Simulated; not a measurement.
**W2CO2 MXene monolayer in a perpendicular field**

Wanted: the out-of-plane response of the W2CO2 MXene monolayer. A positive field points along +c.

Calculated with an electronic-structure code; plane-wave DFT, PBE-D3(BJ), built-in PAW (set soft_1); PAW set soft_1, in the first sound run; inputs show where later runs differ.

### 1. The starting structure

The cell holds 5 atoms: 2 O, 2 W and 1 C. Its edges and angles: a = 3.125 Å, b = 3.125 Å, c = 40.384 Å, α = 90.0°, β = 90.0°, γ = 120.0°. Vacuum lies along c.

### 2. Relaxation

The starting cell is a guess, so the in-plane lattice and the atoms are relaxed first, with the slab cut off from its images along the normal.

input.yaml

```yaml
crystal:
  lattice:
    - [3.125408, 0.0, 0.0]
    - [-1.562704, 2.7066827252, 0.0]
    - [0.0, 0.0, 40.3843915802]
  atoms:
    - { symbol: O, position: [0.3333333333, 0.6666666667, 0.4420024495] }
    - { symbol: W, position: [0.6666666667, 0.3333333333, 0.4694633822] }
    - { symbol: C, position: [0.0, 0.0, 0.5] }
    - { symbol: W, position: [0.3333333333, 0.6666666667, 0.5305366178] }
    - { symbol: O, position: [0.6666666667, 0.3333333333, 0.5579975505] }
  periodic: [true, true, false]
kpoints:
  mp_grid: { grid: [12, 12, 1] }
hamiltonian:
  xc: pbe
  dispersion: d3bj
  pseudopotentials: { kind: paw, paw: { folder: soft_1 } }
scf:
  occupations: { method: fermi_dirac, width: 0.05 }
  convergence: { dr2_threshold: 1.0e-09 }
relax:
  f_tol: 0.004
  max_steps: 90
  cell: {}
output:
  write_potential: true
  write_density: true
  volumetric_format: npy
```

Run with:

```
$ dft run input.yaml --threads 4 --pin off --max-ram 6144MiB --backend cpu --events-out ev --progress --plain --runs-dir out
```

Numbers of over 12 decimals in the logs are rounded to 6 here.

What it wrote:

```text
Warning: relax.cell: scf.convergence.dr2_threshold = 1e-9 eV is looser than the 2.31877222816e-10 eV advised for a relaxation that steers and ends on the stress (1e-10 eV for each atom of the cell: 5, times the square of relax.cell.stress_2d_tol = 0.05 N/m over 14.7 Å (the atoms' height at the walk's start and 5 Å past either face), 3.405e-2 GPa, over a crystal's default 0.05). What an SCF threshold leaves in a stress goes as its square root, and in the free energy as the threshold itself, and one threshold admits the most on a small cell: [figures from the program's tests cut] Set scf.convergence.dr2_threshold to 2.31877222816e-10 eV or tighter. [rest of the remark cut]
Engine: dft, aarch64-unknown-linux-gnu
Pseudopotentials: kind: paw
Pseudopotential: O, paw, valence charge 6, recommended cutoff 420 eV (normal), soft_1/O.paw
Pseudopotential: W, paw, valence charge 14, recommended cutoff 420 eV (normal), soft_1/W.paw
Pseudopotential: C, paw, valence charge 4, recommended cutoff 420 eV (normal), soft_1/C.paw
Functional definition: PBE
  parameter kappa = 0.804
  parameter beta = 0.066725
  exchange = pbe_x(kappa = kappa, mu = beta*pi^2/3)
  correlation = pbe_c(beta = beta)
Crystal: 5 atoms, lattice volume = 341.631 Å³
Basis set: ecut = 420 eV, 6627 PW (Γ), exchange–correlation on 48×48×540 points (8 copies of the dense FFT grid, shifted against one another)
Bands: 27, of which v1, the nominal top of the filled ones, is band 22 counted from 1 (21 counted from 0)
Symmetry: 12 space group operations
Space group: P-3m1 (ITA 164), of the structure as read, at distance tolerance 7.0e-5 Å
k-points: 19 of 144
Non-local potential: O, projectors of the file, l = 0: 2, l = 1: 2, l = 2: 1
Non-local potential: W, projectors of the file, l = 0: 3, l = 1: 2, l = 2: 2, l = 3: 1
Non-local potential: C, projectors of the file, l = 0: 2, l = 1: 2, l = 2: 1
PAW form: soft (Blöchl's): semilocal exchange-correlation on the pseudo side does not see the compensation charge
PAW one-centre angular grid: O, 110 points (default); XC on 64 Gauss nodes
PAW one-centre angular grid: W, 590 points (default); XC on 64 Gauss nodes
PAW one-centre angular grid: C, 110 points (default); XC on 64 Gauss nodes
Initial density: superposition of atomic densities (neutral atoms: chi_scale 0, normalization atom)
Initial wavefunctions: pseudopotential atomic-orbital guess
Functional: x = pbe(κ = 0.804, μ = 0.219515), c = pbe(β = 0.066725)
SCF iter   1: F=—  HF=-22163.071406 eV  |F-HF|=—  |Δ(HF+E_count)|=         —  Δρ=7.14e-2  dr2=2.19e1  ethr=3.10e-3  ⟨swp⟩=14.8  Hψ=3871  notcnv=0
preconditioner: auto → LDOS  [insulator: Δε(μ)=0.154 eV  Ē_g=10.687 eV  σ=0.050 eV  W_gap=0.58  n_scr=24 (ndim 8)  ℏωp=10.6 eV  f_vac=0.803  D(μ)=1.51/eV (n_scr^D=10)  ε∞_Penn≈2.0  β→1.0]
SCF iter   2: F=—  HF=-22161.934115 eV  |F-HF|=—  |Δ(HF+E_count)|=    1.14e0  Δρ=8.67e-2  dr2=2.46e1  ethr=3.10e-3  ⟨swp⟩=5.4  Hψ=2005  notcnv=0
SCF iter   3: F=—  HF=-22157.696854 eV  |F-HF|=—  |Δ(HF+E_count)|=    4.24e0  Δρ=7.66e-3  dr2=2.24e-1  ethr=3.10e-3  ⟨swp⟩=5.5  Hψ=1841  notcnv=0
SCF iter   4: F=—  HF=-22157.661965 eV  |F-HF|=—  |Δ(HF+E_count)|=   3.49e-2  Δρ=1.35e-3  dr2=3.05e-3  ethr=5.08e-4  ⟨swp⟩=3.7  Hψ=1319  notcnv=0
SCF iter   5: F=—  HF=-22157.663876 eV  |F-HF|=—  |Δ(HF+E_count)|=   1.91e-3  Δρ=3.74e-4  dr2=3.05e-4  ethr=6.93e-6  ⟨swp⟩=3.9  Hψ=1328  notcnv=0
SCF iter   6: F=—  HF=-22157.664185 eV  |F-HF|=—  |Δ(HF+E_count)|=   3.08e-4  Δρ=1.05e-4  dr2=3.13e-5  ethr=6.94e-7  ⟨swp⟩=3.6  Hψ=1244  notcnv=0
SCF iter   7: F=—  HF=-22157.664224 eV  |F-HF|=—  |Δ(HF+E_count)|=   3.94e-5  Δρ=1.82e-5  dr2=7.28e-7  ethr=7.11e-8  ⟨swp⟩=3.5  Hψ=1223  notcnv=0
SCF iter   8: F=—  HF=-22157.664112 eV  |F-HF|=—  |Δ(HF+E_count)|=   1.12e-4  Δρ=7.04e-6  dr2=3.53e-7  ethr=1.65e-9  ⟨swp⟩=3.3  Hψ=1202  notcnv=0
SCF iter   9: F=—  HF=-22157.664112 eV  |F-HF|=—  |Δ(HF+E_count)|=   1.43e-7  Δρ=3.50e-6  dr2=6.52e-8  ethr=8.03e-10  ⟨swp⟩=2.9  Hψ=905  notcnv=0
SCF iter  10: F=-22157.664112 eV  HF=-22157.664112 eV  |F-HF|=8.32e-9  |Δ(HF+E_count)|=   6.27e-8  Δρ=3.79e-7  dr2=8.10e-10  ethr=2.27e-12  ⟨swp⟩=13.1  Hψ=5862  notcnv=0
SCF 1 converged in 10 iterations: F = -22157.664112 eV  dr2 = 8.10e-10
  greatest PAW one-centre occupation: 0.999 electrons in one spin orbital (limit 2), on the W atom at site 3 (counted from 0), in its partial waves of l = 0
relax step   1: F+E_penalty+E_count = -22157.66411230 eV  Δ(F+E_penalty+E_count) = +0.000e0 eV  max|allowed force component| = 2.532e0 eV/Å  Δτ_max = 0.0000 Å  P = -10.977 N/m  Ω = 341.631 Å³  fix = [c, alpha, beta]  reactions: c -0.000 N/m  (10 SCF iters, accepted)
Crystal: 5 atoms, lattice volume = 335.861 Å³
Basis set: ecut = 420 eV, 6531 PW (Γ), exchange–correlation on 48×48×540 points (8 copies of the dense FFT grid, shifted against one another)
Initial density: handed on by an earlier stage of this run
Initial wavefunctions: those handed on with the density
iter 1 solved again at ethr=1.04e-3 eV; its pass at ethr=3.10e-3 eV (dr2=4.58e-1 eV) is discarded
SCF iter   1: F=—  HF=-22158.067295 eV  |F-HF|=—  |Δ(HF+E_count)|=         —  Δρ=1.47e-2  dr2=4.66e-1  ethr=1.04e-3  ⟨swp⟩=2.0  Hψ=5195  notcnv=0
preconditioner: auto → LDOS  [insulator: Δε(μ)=0.190 eV  Ē_g=9.742 eV  σ=0.050 eV  W_gap=0.59  n_scr=24 (ndim 8)  ℏωp=10.7 eV  f_vac=0.825  D(μ)=1.31/eV (n_scr^D=10)  ε∞_Penn≈2.2  β→1.0]
SCF iter   2: F=—  HF=-22158.044894 eV  |F-HF|=—  |Δ(HF+E_count)|=   2.24e-2  Δρ=8.91e-3  dr2=2.60e-1  ethr=1.04e-3  ⟨swp⟩=4.1  Hψ=1195  notcnv=0
SCF iter   3: F=—  HF=-22157.976715 eV  |F-HF|=—  |Δ(HF+E_count)|=   6.82e-2  Δρ=1.57e-3  dr2=6.51e-3  ethr=5.91e-4  ⟨swp⟩=3.4  Hψ=1309  notcnv=0
SCF iter   4: F=—  HF=-22157.975983 eV  |F-HF|=—  |Δ(HF+E_count)|=   7.32e-4  Δρ=2.56e-4  dr2=1.58e-4  ethr=1.48e-5  ⟨swp⟩=3.6  Hψ=1346  notcnv=0
SCF iter   5: F=—  HF=-22157.976054 eV  |F-HF|=—  |Δ(HF+E_count)|=   7.15e-5  Δρ=6.92e-5  dr2=6.06e-6  ethr=3.58e-7  ⟨swp⟩=3.2  Hψ=1204  notcnv=0
SCF iter   6: F=—  HF=-22157.976064 eV  |F-HF|=—  |Δ(HF+E_count)|=   9.29e-6  Δρ=1.47e-5  dr2=1.38e-6  ethr=1.38e-8  ⟨swp⟩=4.1  Hψ=1380  notcnv=0
SCF iter   7: F=—  HF=-22157.975938 eV  |F-HF|=—  |Δ(HF+E_count)|=   1.26e-4  Δρ=4.85e-6  dr2=5.82e-8  ethr=3.13e-9  ⟨swp⟩=3.7  Hψ=1194  notcnv=0
SCF iter   8: F=—  HF=-22157.975938 eV  |F-HF|=—  |Δ(HF+E_count)|=   9.75e-8  Δρ=1.30e-6  dr2=3.52e-9  ethr=1.32e-10  ⟨swp⟩=3.2  Hψ=1247  notcnv=0
SCF iter   9: F=-22157.975938 eV  HF=-22157.975938 eV  |F-HF|=2.75e-9  |Δ(HF+E_count)|=   2.96e-8  Δρ=2.95e-7  dr2=1.37e-10  ethr=2.27e-12  ⟨swp⟩=14.3  Hψ=4945  notcnv=0
[...]
SCF iter   4: F=—  HF=-22158.108377 eV  |F-HF|=—  |Δ(HF+E_count)|=   1.18e-4  Δρ=1.39e-4  dr2=3.83e-5  ethr=4.25e-6  ⟨swp⟩=3.4  Hψ=1242  notcnv=0
SCF iter   5: F=—  HF=-22158.108387 eV  |F-HF|=—  |Δ(HF+E_count)|=   1.01e-5  Δρ=3.14e-5  dr2=1.16e-6  ethr=8.71e-8  ⟨swp⟩=3.4  Hψ=1228  notcnv=0
SCF iter   6: F=—  HF=-22158.108271 eV  |F-HF|=—  |Δ(HF+E_count)|=   1.16e-4  Δρ=6.84e-6  dr2=1.61e-7  ethr=2.65e-9  ⟨swp⟩=4.4  Hψ=1424  notcnv=0
SCF iter   7: F=—  HF=-22158.108271 eV  |F-HF|=—  |Δ(HF+E_count)|=   1.25e-7  Δρ=1.30e-6  dr2=3.14e-9  ethr=3.67e-10  ⟨swp⟩=3.7  Hψ=1229  notcnv=0
SCF iter   8: F=-22158.108271 eV  HF=-22158.108271 eV  |F-HF|=8.67e-9  |Δ(HF+E_count)|=   4.37e-8  Δρ=4.21e-7  dr2=3.79e-10  ethr=2.27e-12  ⟨swp⟩=14.5  Hψ=5183  notcnv=0
SCF 3 converged in 8 iterations: F = -22158.108271 eV  dr2 = 3.79e-10
relax step   3: F+E_penalty+E_count = -22158.10827148 eV  Δ(F+E_penalty+E_count) = -1.323e-1 eV  max|allowed force component| = 1.132e0 eV/Å  Δτ_max = 0.1390 Å  P = +0.085 N/m  Ω = 331.219 Å³  energy of the carried Pulay correction = +4.067e-3 eV  fix = [c, alpha, beta]  reactions: c +0.000 N/m  (8 SCF iters, accepted)
[...]
relax step   4: F+E_penalty+E_count = -22158.16143326 eV  Δ(F+E_penalty+E_count) = -5.316e-2 eV  max|allowed force component| = 3.332e-1 eV/Å  Δτ_max = 0.0472 Å  P = +0.131 N/m  Ω = 334.499 Å³  energy of the carried Pulay correction = +2.773e-3 eV  fix = [c, alpha, beta]  reactions: c +0.000 N/m  (7 SCF iters, accepted)
[...]
relax step   5: F+E_penalty+E_count = -22158.16508428 eV  Δ(F+E_penalty+E_count) = -3.651e-3 eV  max|allowed force component| = 3.497e-2 eV/Å  Δτ_max = 0.0161 Å  P = -0.123 N/m  Ω = 335.702 Å³  energy of the carried Pulay correction = +2.301e-3 eV  fix = [c, alpha, beta]  reactions: c -0.000 N/m  (7 SCF iters, accepted)
[...]
relax step   6: F+E_penalty+E_count = -22158.16529460 eV  Δ(F+E_penalty+E_count) = -2.103e-4 eV  max|allowed force component| = 1.918e-3 eV/Å  Δτ_max = 0.0025 Å  P = -0.006 N/m  Ω = 335.403 Å³  energy of the carried Pulay correction = +2.418e-3 eV  fix = [c, alpha, beta]  reactions: c -0.000 N/m  (6 SCF iters, accepted)
[...]
relax step   7: F+E_penalty+E_count = -22158.16314426 eV  Δ(F+E_penalty+E_count) = +2.150e-3 eV  max|allowed force component| = 1.680e-3 eV/Å  Δτ_max = 0.0000 Å  P = -0.058 N/m  Ω = 335.403 Å³  fix = [c, alpha, beta]  reactions: c -0.000 N/m  stress off target by 5.80e-2 N/m on what of the cell is left free  SCF on the basis re-selected at this cell (its energy is not comparable with the rows above)  (5 SCF iters)
[...]
relax step   8: F+E_penalty+E_count = -22158.16318042 eV  Δ(F+E_penalty+E_count) = -3.615e-5 eV  max|allowed force component| = 1.293e-4 eV/Å  Δτ_max = 0.0002 Å  P = -0.001 N/m  Ω = 335.320 Å³  energy of the carried Pulay correction = +3.258e-5 eV  fix = [c, alpha, beta]  reactions: c -0.000 N/m  (5 SCF iters, accepted)
iter 1 solved again at ethr=1.37e-7 eV; its pass at ethr=3.10e-3 eV (dr2=6.03e-5 eV) is discarded
SCF iter   1: F=—  HF=-22158.163112 eV  |F-HF|=—  |Δ(HF+E_count)|=         —  Δρ=1.13e-6  dr2=3.07e-9  ethr=1.37e-7  ⟨swp⟩=7.1  Hψ=7180  notcnv=0
eigensolver tolerance schedule: the retry pair's looser diagonalisation over-reported the residual by 19656.78 of it (diagonalisation noise at 6.64 of the residual, at the tolerance the schedule requests for it); recorded, not acted on — ethr = c·dr2/N_el stays at c = 1.0e-1
SCF iter   2: F=—  HF=-22158.163144 eV  |F-HF|=—  |Δ(HF+E_count)|=   3.21e-5  Δρ=1.06e-6  dr2=1.01e-8  ethr=6.97e-12  ⟨swp⟩=7.8  Hψ=2698  notcnv=0
SCF iter   3: F=-22158.163144 eV  HF=-22158.163144 eV  |F-HF|=1.82e-10  |Δ(HF+E_count)|=   5.24e-9  Δρ=4.85e-7  dr2=5.67e-10  ethr=2.27e-12  ⟨swp⟩=16.0  Hψ=5710  notcnv=0
SCF 9 converged in 3 iterations: F = -22158.163144 eV  dr2 = 5.67e-10
relax step   9: F+E_penalty+E_count = -22158.16314399 eV  Δ(F+E_penalty+E_count) = +3.643e-5 eV  max|allowed force component| = 1.614e-4 eV/Å  Δτ_max = 0.0000 Å  P = -0.002 N/m  Ω = 335.320 Å³  fix = [c, alpha, beta]  reactions: c -0.000 N/m  stress off target by 1.99e-3 N/m on what of the cell is left free  SCF on the basis re-selected at this cell (its energy is not comparable with the rows above)  (3 SCF iters)
basis re-selected at this cell: Δ(F+E_penalty+E_count) = +3.643e-5 eV, ΔP = -0.001 N/m vs the last step (what re-selecting the basis moved, of the pressure what is left beyond the Pulay correction that the steps carried, after the strain that the cell walked since its last selection, with what the two solves' SCF thresholds leave and, on support functions, any second-order correction that the steps lacked; it is no m [...]
WARN: The input density's exchange-correlation potential varies sharply where the density is thin. Do not read a vacuum level from v_tot or v_xc, or from such a field of the output density. On a cell that repeats whose density bears no net charge and no dipole along the vacuum's axis use v_es (v_loc + v_h of the components); under efield.dipole_correction with no amplitude use v_es + v_field, which holds any external [...]
SCF converged after 3 iterations
Free energy (F): -22158.163144 eV
Harris-Foulkes:  -22158.163144 eV  (|F-HF|=1.82e-10)
Internal energy: -22158.152151 eV  (E = F + TS)
E sigma→0 (E₀):  -22158.157647 eV
Entropy (-TS):   -0.010993 eV (-2.199 meV/atom)
Fermi energy:    -5.792062 eV
--- Per-component energies (eV) ---
  E_band       = -1255.101763
  E_kinetic    = 1267.523153
  E_local      = -177523.258742  (includes V_loc(G=0)·N_el)
  E_nonlocal   = 77.075160
  E_hartree    = 88021.663130
  E_xc         = -725.590356
  E_vxc        = -703.419602  (∫ρ·V_xc dr)
  E_paw        = -17579.353024  (= ΣΔE_a)
  E_vpaw       = -416.345763  (= ΣTr[D̂ρ^β])
  E_aug_tail   = 0.001768  (compensation charges beyond the density's cutoff)
  E_ewald      = 84304.955765
  E_disp       = -1.169005  (pairwise vdW)
  E_smearing   = -0.010993  (= −TS)
  E_closure    = -0.000000  (closes the sum)
  Σ components = -22158.163144   (vs F -22158.163144, Δ=0.00e0)
--- Forces (eV/Å), atoms counted from 1 ---
  atom   1  O      0.00000000     0.00000000     0.00016136
  atom   2  W      0.00000000    -0.00000000    -0.00007665
  atom   3  C      0.00000000     0.00000000     0.00000000
  atom   4  W     -0.00000000     0.00000000     0.00007665
  atom   5  O      0.00000000    -0.00000000    -0.00016136
  max |Σ_I F_I| component: 0.00e0 eV/Å
--- 2D stress c σ (N/m, compression-positive) ---
       -0.001990       0.000000       0.000000
        0.000000      -0.001990      -0.000000
        0.000000      -0.000000      -0.000000
  P = ½ c Tr σ = -0.0020 N/m
--- Band table (eV; the first three rows and the last of 19) ---
  k-point 0: bands = [... 18 lower, -8.7128, -8.7128, -8.4443, -8.4443, -6.6793, -5.1714, -5.1714, -4.4058, ... 1 higher]
  k-point 1: bands = [... 18 lower, -9.3613, -8.7028, -8.0639, -7.7851, -6.5773, -5.0734, -5.0562, -4.2545, ... 1 higher]
  k-point 2: bands = [... 18 lower, -9.9252, -8.8097, -8.1250, -7.1454, -6.1458, -4.9058, -4.6676, -3.9293, ... 1 higher]
  k-point 18: bands = [... 18 lower, -10.4626, -10.4626, -6.5547, -6.4556, -6.4556, -3.9968, -3.9968, -3.3069, ... 1 higher]
  the weakly bound empty levels are not read free of the cell's end (no_gap_told)
--- Relaxed structure (7 steps of the walk, 7 accepted, 2 SCFs on fresh bases) ---
  F+E_penalty+E_count = -22158.16314399 eV   max|allowed force component| = 1.614e-4 eV/Å   (the final SCF, on the basis selected at the relaxed cell)
  cell:  # Å, volume = 335.3204 Å³
    - [3.096406, 0.0, 0]
    - [-1.548203, 2.681566, 0]
    - [0, 0, 40.3843915802]
  atoms:
    - { symbol: O, position: [0.333333, 0.666667, 0.444421] }
    - { symbol: W, position: [0.666667, 0.333333, 0.472631] }
    - { symbol: C, position: [0, 0, 0.5] }
    - { symbol: W, position: [0.333333, 0.666667, 0.527369] }
    - { symbol: O, position: [0.666667, 0.333333, 0.555579] }
```

It took 26 s on 4 threads of Arm Neoverse V2, shared host; peak memory 0.72 GiB.

The steps of the relaxation:

```
step  energy less that of the first step (eV)  largest force component (eV/Å)  volume (Å³)
   1                                   0.0000                          2.5315       341.63
   2                                  -0.3118                          2.3115       335.86
   3                                  -0.4442                          1.1319       331.22
   4                                  -0.4973                          0.3332       334.50
   5                                  -0.5010                          0.0350       335.70
   6                                  -0.5012                          0.0019       335.40
  7*                                  -0.4990                          0.0017       335.40
   8                                  -0.4991                          0.0001       335.32
  9*                                  -0.4990                          0.0002       335.32
```

Relaxation steps marked * repeat the geometry before them on a plane-wave basis chosen anew for their cell, so energy and pressure can jump there.

The run keeps the 12 symmetry operations that it works with, so distortions that break them were not tested.

| cell as run | before | after | change |
| --- | --- | --- | --- |
| a (Å) | 3.125 | 3.096 | -0.9 % |
| b (Å) | 3.125 | 3.096 | -0.9 % |

The atoms that moved most (Å, along periodic axes as changes of fractional coordinates times the final cell, across vacuum about the mean position):

```
atom     dx     dy      dz  length
  W2  0.000  0.000   0.128   0.128
  W4  0.000  0.000  -0.128   0.128
  O1  0.000  0.000   0.098   0.098
  O5  0.000  0.000  -0.098   0.098
```

The relaxed structure:

```cif
data_structure
_symmetry_space_group_name_H-M 'P 1'
_symmetry_Int_Tables_number 1
_cell_length_a 3.0964
_cell_length_b 3.0964
_cell_length_c 40.3844
_cell_angle_alpha 90.000
_cell_angle_beta 90.000
_cell_angle_gamma 120.000
_cell_volume 335.32
loop_
_atom_site_label
_atom_site_type_symbol
_atom_site_fract_x
_atom_site_fract_y
_atom_site_fract_z
_atom_site_occupancy
O1 O 0.33333 0.66667 0.44442 1
W2 W 0.66667 0.33333 0.47263 1
C3 C 0.00000 0.00000 0.50000 1
W4 W 0.33333 0.66667 0.52737 1
O5 O 0.66667 0.33333 0.55558 1
```

This step gave:

| Property | Result |
| --- | --- |
| energy at zero smearing | -22158.1576 eV |

The lattice constant a goes from 3.125 to 3.096 Å.

(Part 1 of 3 ends here.)

[Logs are printed without paths, hosts, clocks, repeated set-up lines and the standing remarks that a program may print on its own settings, such as how far it seeks lower states.]

[Hosts, paths, dates, database ids (printed as entryN), source tags and the programs' standing remarks are cut or masked in the printed files.]

[Maps of the electrostatic potential energy from the program leave out the sawtooth potential of an applied field or a dipole correction, so their vacuum need not be flat; planar profiles and work functions include it.]
